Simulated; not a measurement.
# Dielectric response of LiBr (001) films, part 2 of 2

Wanted: ε of rocksalt LiBr (001) by finite fields on slabs, and the band edges against the vacuum where run.

Plane-wave DFT, r2SCAN, built-in PAW.

So far, gap on the k-mesh (eV): step 2 (relaxing the film, 6 atoms, units 3) 5.68; step 11 (the relaxed film, single point, 10 atoms, units 5) 5.73; step 12 (atoms held, 10 atoms, units 5, field 0.1 V/Å) 5.46; step 13 (single point, 10 atoms, units 5, field -0.1 V/Å) 5.46; step 15 (relaxing in the field, 10 atoms, units 5, field 0.05 V/Å) 5.72.

### Step 16. Field on, atoms free, 10 atoms, units 5, field -0.05 V/Å

Input file input.yaml:

```yaml
crystal:
  lattice:
    - [3.8890873, 0.0, 0.0]
    - [0.0, 3.8890873, 0.0]
    - [0.0, 0.0, 29.0]
  atoms:
    - { symbol: Li, position: [0.5, 0.5, 0.3168436777] }
    - { symbol: Br, position: [0.0, 0.0, 0.3094011824] }
    - { symbol: Li, position: [0.0, 0.0, 0.4032401276] }
    - { symbol: Br, position: [0.5, 0.5, 0.4061395435] }
    - { symbol: Li, position: [0.5, 0.5, 0.4999999999] }
    - { symbol: Br, position: [0.0, 0.0, 0.5000000004] }
    - { symbol: Li, position: [0.0, 0.0, 0.5967598725] }
    - { symbol: Br, position: [0.5, 0.5, 0.5938604566] }
    - { symbol: Li, position: [0.5, 0.5, 0.6831563219] }
    - { symbol: Br, position: [0.0, 0.0, 0.6905988175] }
kpoints:
  mp_grid: { grid: [8, 8, 1] }
hamiltonian:
  xc: r2scan
scf:
  occupations: { method: fixed }
  convergence: { dr2_threshold: 1.0e-10 }
efield:
  axis: 3
  dipole_correction: true
  ramp_position: 0.97
  ramp_width: 0.06
  amplitude: -0.05
relax:
  f_tol: 0.0006
  max_steps: 70
output:
  write_potential: true
  write_density: true
  volumetric_format: npy
```

The run is started by

```sh
> dft run input.yaml --threads 4 --pin off --max-ram 8192MiB --backend cpu --events-out ev --progress --plain --runs-dir out
```

Run time: 1.8 min. Hardware: 4 threads of Arm Neoverse N1, shared host; peak memory 1.5 GiB.

Relaxation path:

```csv
step,energy less that of the first step (eV),largest force component (eV/Å)
1,0.0000,0.0208
2,0.0001,0.0332
3,-0.0003,0.0026
4,-0.0003,0.0008
5,-0.0003,0.0004
```

Relaxation step 2 was tried and not accepted.

Forces are held to the 8 operations that the run works with; a distortion that breaks them can't arise in this run.

The relaxation took 5 steps and lowered the energy by 3.4e-4 eV; the largest force on the free atoms ends at 4.3e-4 eV/Å.

The dipole is -0.0539 e·Å, and the gap on the mesh 5.722 eV.

### Step 17. Response with the atoms relaxed, 10 atoms, units 5

This step: plane-wave DFT, r2SCAN, built-in PAW; response to a field along the normal, atoms relaxed.

Local field over the applied field, running mean. From the potentials at -0.05 and 0.05 V/Å; running mean over 2.75 Å, taken twice. Table of local field over applied field by z:

```csv
z (Å),local field over applied field
5,0.978
6,0.795
7,0.677
8,0.444
9,0.371
10,0.0829
11,0.0132
12,-0.0209
13,0.0782
14,0.130
15,0.130
16,0.0782
17,-0.0209
18,0.0132
19,0.0829
20,0.371
21,0.444
22,0.677
23,0.795
24,0.978
```

The induced dipole is that of a conductor 12.91 Å thick.

### Step 18. Relaxation, 16 atoms, units 8

This step: plane-wave DFT, r2SCAN, built-in PAW.

System of this step: LiBr (001), 8 units. The cell holds 16 atoms: 8 Li and 8 Br. Cell: a = 3.889 Å, b = 3.889 Å, c = 37.250 Å, α = 90.0°, β = 90.0°, γ = 90.0°. It derives from LiBr (rocksalt LiBr). Vacuum lies along c.

Input file input.yaml:

```yaml
crystal:
  lattice:
    - [3.8890873, 0.0, 0.0]
    - [0.0, 3.8890873, 0.0]
    - [0.0, 0.0, 37.25]
  atoms:
    - { symbol: Li, position: [0.5, 0.5, 0.2416107383] }
    - { symbol: Br, position: [0.0, 0.0, 0.2416107383] }
    - { symbol: Li, position: [0.0, 0.0, 0.3154362416] }
    - { symbol: Br, position: [0.5, 0.5, 0.3154362416] }
    - { symbol: Li, position: [0.5, 0.5, 0.389261745] }
    - { symbol: Br, position: [0.0, 0.0, 0.389261745] }
    - { symbol: Li, position: [0.0, 0.0, 0.4630872483] }
    - { symbol: Br, position: [0.5, 0.5, 0.4630872483] }
    - { symbol: Li, position: [0.5, 0.5, 0.5369127517] }
    - { symbol: Br, position: [0.0, 0.0, 0.5369127517] }
    - { symbol: Li, position: [0.0, 0.0, 0.610738255] }
    - { symbol: Br, position: [0.5, 0.5, 0.610738255] }
    - { symbol: Li, position: [0.5, 0.5, 0.6845637584] }
    - { symbol: Br, position: [0.0, 0.0, 0.6845637584] }
    - { symbol: Li, position: [0.0, 0.0, 0.7583892617] }
    - { symbol: Br, position: [0.5, 0.5, 0.7583892617] }
kpoints:
  mp_grid: { grid: [8, 8, 1] }
hamiltonian:
  xc: r2scan
scf:
  occupations: { method: fixed }
  convergence: { dr2_threshold: 1.0e-09 }
efield:
  axis: 3
  dipole_correction: true
  ramp_position: 0.97
  ramp_width: 0.06
relax:
  f_tol: 0.003
  max_steps: 100
output:
  write_potential: true
  write_density: true
  volumetric_format: npy
```

It took 4.5 min on 4 threads; peak memory 2.2 GiB; 18 min of CPU time.

Step by step:

```csv
step,energy less that of the first step (eV),largest force component (eV/Å)
1,0.0000,0.2955
2,-0.0310,0.2670
3,-0.0672,0.0216
4,-0.0683,0.0063
5,-0.0685,0.0009
6,-0.0685,0.0009
```

Forces are held to the 8 operations that the run works with; a distortion that breaks them can't arise in this run.

The atoms that moved most (Å):

```csv
atom,dx,dy,dz,length
Li1,0.000,0.000,0.218,0.218
Li15,0.000,0.000,-0.218,0.218
Br14,0.000,0.000,-0.056,0.056
Br4,0.000,0.000,0.056,0.056
Li5,0.000,0.000,0.051,0.051
Li11,0.000,0.000,-0.051,0.051
Li13,0.000,0.000,0.040,0.040
Li3,0.000,0.000,-0.040,0.040
```

Running mean over 2.75 Å of the planar mean; the ramp of the sawtooth is left out. Electron's electrostatic potential energy less the highest filled level against z:

```csv
z (Å),electron's electrostatic potential energy less the highest filled level (eV)
4,6.90
5,6.90
6,6.87
7,6.17
8,1.60
9,-0.260
10,-0.440
11,-0.513
12,-0.426
13,-0.397
14,-0.353
15,-0.376
16,-0.471
17,-0.382
18,-0.403
19,-0.430
20,-0.375
21,-0.451
22,-0.401
23,-0.347
24,-0.391
25,-0.410
26,-0.495
27,-0.506
28,-0.335
29,0.646
30,5.39
31,6.83
32,6.90
33,6.90
```

The relaxation took 6 steps and lowered the energy by 0.068 eV; the largest force on the free atoms ends at 8.5e-4 eV/Å.

The gap is 5.74 eV, with the valence edge 6.90 eV and the conduction edge 1.16 eV under the upper vacuum level.

### Step 19. Side by side

Times are for 4 threads of Arm Neoverse N1, shared host. The runs compared:

```csv
no.,units,gap by band count (eV),"ionisation energy, upper face (eV)","electron affinity, upper face (eV)",time,memory (GiB)
1,3,5.681,6.912,1.231,57 s,1.2
2,5,5.733,6.927,1.194,1.9 min,1.5
3,8,5.742,6.902,1.160,4.5 min,2.2
```

The runs together. Table of valence density, planar mean by z:

```csv
z (Å),3 (e/Å³),5 (e/Å³),8 (e/Å³)
5.5,4.9e-5,4.8e-5,4.5e-5
6.0,2.3e-4,2.3e-4,2.1e-4
6.5,0.00112,0.00110,0.00101
7.0,0.00533,0.00529,0.00488
7.5,0.0248,0.0248,0.0229
8.0,0.104,0.104,0.0973
8.5,0.263,0.260,0.253
9.0,0.472,0.453,0.437
9.5,0.326,0.344,0.364
10.0,0.111,0.113,0.119
10.5,0.0792,0.0781,0.0765
11.0,0.185,0.180,0.171
11.5,0.414,0.441,0.433
12.0,0.414,0.384,0.393
12.5,0.185,0.192,0.201
13.0,0.0792,0.0825,0.0843
13.5,0.111,0.115,0.110
14.0,0.326,0.277,0.264
14.5,0.472,0.512,0.507
15.0,0.263,0.278,0.294
15.5,0.104,0.115,0.120
16.0,0.0248,0.0827,0.0798
16.5,0.00533,0.192,0.182
17.0,0.00112,0.384,0.414
17.5,2.3e-4,0.443,0.413
18.0,4.9e-5,0.179,0.189
18.5,1.0e-5,0.0775,0.0817
19.0,2.3e-6,0.112,0.118
19.5,6.5e-7,0.345,0.281
20.0,0,0.451,0.502
20.5,-6.8e-7,0.260,0.276
21.0,-5.9e-7,0.104,0.113
21.5,0,0.0247,0.0824
22.0,0,0.00529,0.193
22.5,0,0.00110,0.440
23.0,0,2.3e-4,0.385
```

### Step 20. Single point on the relaxed film, 16 atoms, units 8

Input file input.yaml:

```yaml
crystal:
  lattice:
    - [3.8890873, 0.0, 0.0]
    - [0.0, 3.8890873, 0.0]
    - [0.0, 0.0, 37.25]
  atoms:
    - { symbol: Li, position: [0.5, 0.5, 0.2474517964] }
    - { symbol: Br, position: [0.0, 0.0, 0.2415442876] }
    - { symbol: Li, position: [0.0, 0.0, 0.3143638955] }
    - { symbol: Br, position: [0.5, 0.5, 0.3169506436] }
    - { symbol: Li, position: [0.5, 0.5, 0.3906398226] }
    - { symbol: Br, position: [0.0, 0.0, 0.3897739852] }
    - { symbol: Li, position: [0.0, 0.0, 0.4629895991] }
    - { symbol: Br, position: [0.5, 0.5, 0.4633991829] }
    - { symbol: Li, position: [0.5, 0.5, 0.5370104011] }
    - { symbol: Br, position: [0.0, 0.0, 0.5366008168] }
    - { symbol: Li, position: [0.0, 0.0, 0.6093601778] }
    - { symbol: Br, position: [0.5, 0.5, 0.6102260143] }
    - { symbol: Li, position: [0.5, 0.5, 0.6856361051] }
    - { symbol: Br, position: [0.0, 0.0, 0.683049356] }
    - { symbol: Li, position: [0.0, 0.0, 0.752548204] }
    - { symbol: Br, position: [0.5, 0.5, 0.7584557121] }
kpoints:
  mp_grid: { grid: [8, 8, 1] }
hamiltonian:
  xc: r2scan
scf:
  occupations: { method: fixed }
  convergence: { dr2_threshold: 1.0e-09 }
efield:
  axis: 3
  dipole_correction: true
  ramp_position: 0.97
  ramp_width: 0.06
output:
  eigenvalues: true
  dos: { projected: true, e_range: [-7, 7] }
  write_potential: true
  write_density: true
  volumetric_format: npy
checkpoint:
  write: end8.run
  compress: false
  write_wavefunctions: false
```

Run time: 82 s. Hardware: 4 threads; peak memory 2.1 GiB.

Running mean over 2.75 Å of the planar mean; the ramp of the sawtooth is left out. Electron's electrostatic potential energy less the highest filled level against z:

(Unchanged from step 18.)

The gap is 5.74 eV, with the valence edge 6.90 eV and the conduction edge 1.16 eV under the upper vacuum level.

### Step 21. Atoms held, 16 atoms, units 8, field 0.1 V/Å

Changes to input.yaml since step 20:

```diff
@@ -28,3 +28,3 @@
   occupations: { method: fixed }
-  convergence: { dr2_threshold: 1.0e-09 }
+  convergence: { dr2_threshold: 1.0e-10 }
 efield:
@@ -34,5 +34,4 @@
   ramp_width: 0.06
+  amplitude: 0.1
 output:
-  eigenvalues: true
-  dos: { projected: true, e_range: [-7, 7] }
   write_potential: true
@@ -40,5 +39 @@
   volumetric_format: npy
-checkpoint:
-  write: end8.run
-  compress: false
-  write_wavefunctions: false
```

Elapsed: 74 s, on 4 threads; peak memory 2.2 GiB; 4.9 min of CPU time.

The dipole is 0.129 e·Å, and the gap on the mesh 5.213 eV.

### Step 22. Single point, 16 atoms, units 8, field -0.1 V/Å

Changes to input.yaml since step 21:

```diff
@@ -34,3 +34,3 @@
   ramp_width: 0.06
-  amplitude: 0.1
+  amplitude: -0.1
 output:
```

The job ended after 74 s (4 threads; peak memory 2.2 GiB).

The dipole is -0.129 e·Å, and the gap on the mesh 5.213 eV.

### Step 23. Response with the atoms held, 16 atoms, units 8

This step: plane-wave DFT, r2SCAN, built-in PAW; response to a field along the normal, atoms held.

Local field over the applied field, running mean. From the potentials at -0.1 and 0.1 V/Å; running mean over 2.75 Å, taken twice. Table of local field over applied field by z:

```csv
z (Å),local field over applied field
5,0.988
6,0.925
7,0.764
8,0.543
9,0.374
10,0.310
11,0.309
12,0.313
13,0.313
14,0.312
15,0.311
16,0.312
17,0.312
18,0.312
19,0.312
20,0.312
21,0.312
22,0.311
23,0.312
24,0.313
25,0.314
26,0.310
27,0.306
28,0.348
29,0.492
30,0.711
31,0.894
32,0.979
```

The induced dipole is that of a conductor 15.38 Å thick.

### Step 24. Field on, atoms free, 16 atoms, units 8, field 0.05 V/Å

This step: plane-wave DFT, r2SCAN, built-in PAW.

Changes to input.yaml since step 22:

```diff
@@ -34,3 +34,6 @@
   ramp_width: 0.06
-  amplitude: -0.1
+  amplitude: 0.05
+relax:
+  f_tol: 0.0006
+  max_steps: 70
 output:
```

Elapsed: 3.6 min, on 4 threads; peak memory 2.2 GiB.

The relaxation took 5 steps and lowered the energy by 5.3e-4 eV; the largest force on the free atoms ends at 1.5e-4 eV/Å.

The dipole is 0.0856 e·Å, and the gap on the mesh 5.711 eV.

### Step 25. Relaxing in the field, 16 atoms, units 8, field -0.05 V/Å

Changes to input.yaml since step 24:

```diff
@@ -34,3 +34,3 @@
   ramp_width: 0.06
-  amplitude: 0.05
+  amplitude: -0.05
 relax:
```

It took 4.3 min on 4 threads; peak memory 2.2 GiB.

The relaxation took 6 steps and lowered the energy by 5.3e-4 eV; the largest force on the free atoms ends at 1.9e-4 eV/Å.

The dipole is -0.0856 e·Å, and the gap on the mesh 5.711 eV.

### Step 26. Response with the atoms relaxed, 16 atoms, units 8

This step: plane-wave DFT, r2SCAN, built-in PAW; response to a field along the normal, atoms relaxed.

Local field over the applied field, running mean. From the potentials at -0.05 and 0.05 V/Å; running mean over 2.75 Å, taken twice. The local field over applied field by z:

```csv
z (Å),local field over applied field
5,0.979
6,0.797
7,0.681
8,0.451
9,0.380
10,0.0849
11,0.0162
12,-0.00878
13,0.0852
14,0.115
15,0.0907
16,0.0689
17,0.0627
18,0.0781
19,0.0778
20,0.0618
21,0.0675
22,0.0793
23,0.128
24,0.0881
25,0.0322
26,-0.0270
27,0.0642
28,0.303
29,0.425
30,0.635
31,0.755
32,0.960
```

The induced dipole is that of a conductor 20.47 Å thick.

### Step 27. Electronic ε from the series

This step: plane-wave DFT, r2SCAN, built-in PAW; permittivity from the thickness series, atoms held.

Each added layer adds t(1 − 1/ε) to the dipole term, so the slope against thickness gives ε without a choice of where the film ends.

Numbers from this step:

```
slope                : 0.6864
intercept of the fit : 2.159 Å
ε of the interior    : 3.189
```

The equivalent conductor thickness by distance between the outer atoms:

```csv
distance between the outer atoms (Å),equivalent conductor thickness (Å)
5.56,5.98
11.05,9.74
19.25,15.4
```

By hand, from the thinnest and the thickest film: slope = (15.380 − 5.981) / (19.255 − 5.562) = 0.686, so ε = 1/(1 − 0.686) = 3.19.

### Step 28. Static ε from the series

This step: plane-wave DFT, r2SCAN, built-in PAW; permittivity from the thickness series, atoms relaxed.

The same fit for the relaxed films. The nearer its slope lies to 1, the more ε hangs on small errors.

This step gave:

- slope: 0.9121
- intercept of the fit: 2.888 Å
- ε of the interior: 11.38

Table of equivalent conductor thickness by distance between the outer atoms:

```csv
distance between the outer atoms (Å),equivalent conductor thickness (Å)
5.56,8.00
11.05,12.9
19.25,20.5
```

By hand, from the thinnest and the thickest film: slope = (20.474 − 7.999) / (19.254 − 5.564) = 0.911, so ε = 1/(1 − 0.911) = 11.3. One nm of such a film has the capacitance of 3.9/11.3 = 0.35 nm of SiO₂ (its equivalent oxide thickness).

### Step 29. The same run with other settings

This step: plane-wave DFT, r2SCAN, built-in PAW.

System of this step: LiBr (001), 3 units. The cell holds 6 atoms: 3 Li and 3 Br. Cell: a = 3.889 Å, b = 3.889 Å, c = 23.500 Å, α = 90.0°, β = 90.0°, γ = 90.0°. It derives from LiBr (rocksalt LiBr). Vacuum lies along c.

A run with a changed input: it repeats the earlier run at 0.1 V/Å, 3 units with scf.convergence.dr2_threshold from 1e-10 to 0.0001 and kpoints.mp_grid.shift to [0.5, 0.5, 0.0].

Input file input.yaml:

```yaml
crystal:
  lattice:
    - [3.8890873, 0.0, 0.0]
    - [0.0, 3.8890873, 0.0]
    - [0.0, 0.0, 23.5]
  atoms:
    - { symbol: Li, position: [0.5, 0.5, 0.3895865931] }
    - { symbol: Br, position: [0.0, 0.0, 0.3816693849] }
    - { symbol: Li, position: [0.0, 0.0, 0.4999999998] }
    - { symbol: Br, position: [0.5, 0.5, 0.5] }
    - { symbol: Li, position: [0.5, 0.5, 0.6104134067] }
    - { symbol: Br, position: [0.0, 0.0, 0.6183306155] }
kpoints:
  mp_grid: { grid: [8, 8, 1], shift: [0.5, 0.5, 0.0] }
hamiltonian:
  xc: r2scan
scf:
  occupations: { method: fixed }
  convergence: { dr2_threshold: 0.0001 }
efield:
  axis: 3
  dipole_correction: true
  ramp_position: 0.97
  ramp_width: 0.06
  amplitude: 0.1
output:
  write_potential: true
  write_density: true
  volumetric_format: npy
```

Wall time 12 s (4 threads); peak memory 1 GiB; 46 s of CPU time.

```csv
quantity,this run,earlier run,difference
dipole along the normal (e·Å),0.04990,0.05000,-9.3e-5
gap on the k-mesh (eV),5.797,5.552,0.24
```

What moves beyond 0.01 in its unit (for the dipole 0.5 % and 5e-5 e·Å): gap on the k-mesh (+0.244 eV).

The change shows in the results, which are not taken further.

### Step 30. Varying the input: basis.ecutrho_ratio = 8

Another changed input: it repeats the earlier run at 0.1 V/Å, 3 units with basis.ecutrho_ratio to 8.

Changes to input.yaml since step 29:

```diff
@@ -13,3 +13,3 @@
 kpoints:
-  mp_grid: { grid: [8, 8, 1], shift: [0.5, 0.5, 0.0] }
+  mp_grid: { grid: [8, 8, 1] }
 hamiltonian:
@@ -18,3 +18,3 @@
   occupations: { method: fixed }
-  convergence: { dr2_threshold: 0.0001 }
+  convergence: { dr2_threshold: 1.0e-10 }
 efield:
@@ -29 +29,3 @@
   volumetric_format: npy
+basis:
+  ecutrho_ratio: 8
```

Wall time 25 s (4 threads); peak memory 2.2 GiB; 98 s of CPU time.

Numbers from this step:

* gap on the k-mesh: 5.552 eV
* dipole along the normal: 0.04999 e·Å

```csv
quantity,this run,earlier run,difference
dipole along the normal (e·Å),0.04999,0.05000,-1.0e-6
gap on the k-mesh (eV),5.552,5.552,-1.5e-5
```

Nothing in the table moves by 0.01 in its unit (for the dipole 0.5 % and 5e-5 e·Å). The run took 9 SCF cycles against 11.

### Step 31. Results

```
electronic ε from the thickness series : 3.19
static ε from the thickness series     : 11.4
local electronic ε, middle of 8 units  : 3.20
```

**Reading.** The films give an electronic ε of 3.19 and a static ε of 11.4. The slope of the series and the field inside the thickest film give 3.19 and 3.20, in agreement. Ions raise ε from 3.19 to 11.4. The in-plane lattice constants are held at typed bulk values. Semilocal functionals tend to overestimate the electronic ε a little.

[Logs are printed without paths, hosts, clocks, repeated set-up lines and the standing remarks that a program may print on its own settings, such as how far it seeks lower states.]

[Hosts, paths, dates, database ids (printed as entryN), source tags and the programs' standing remarks are cut or masked in the printed files.]

[Maps of the electrostatic potential energy from the program leave out the sawtooth potential of an applied field or a dipole correction, so their vacuum need not be flat; planar profiles and work functions include it.]
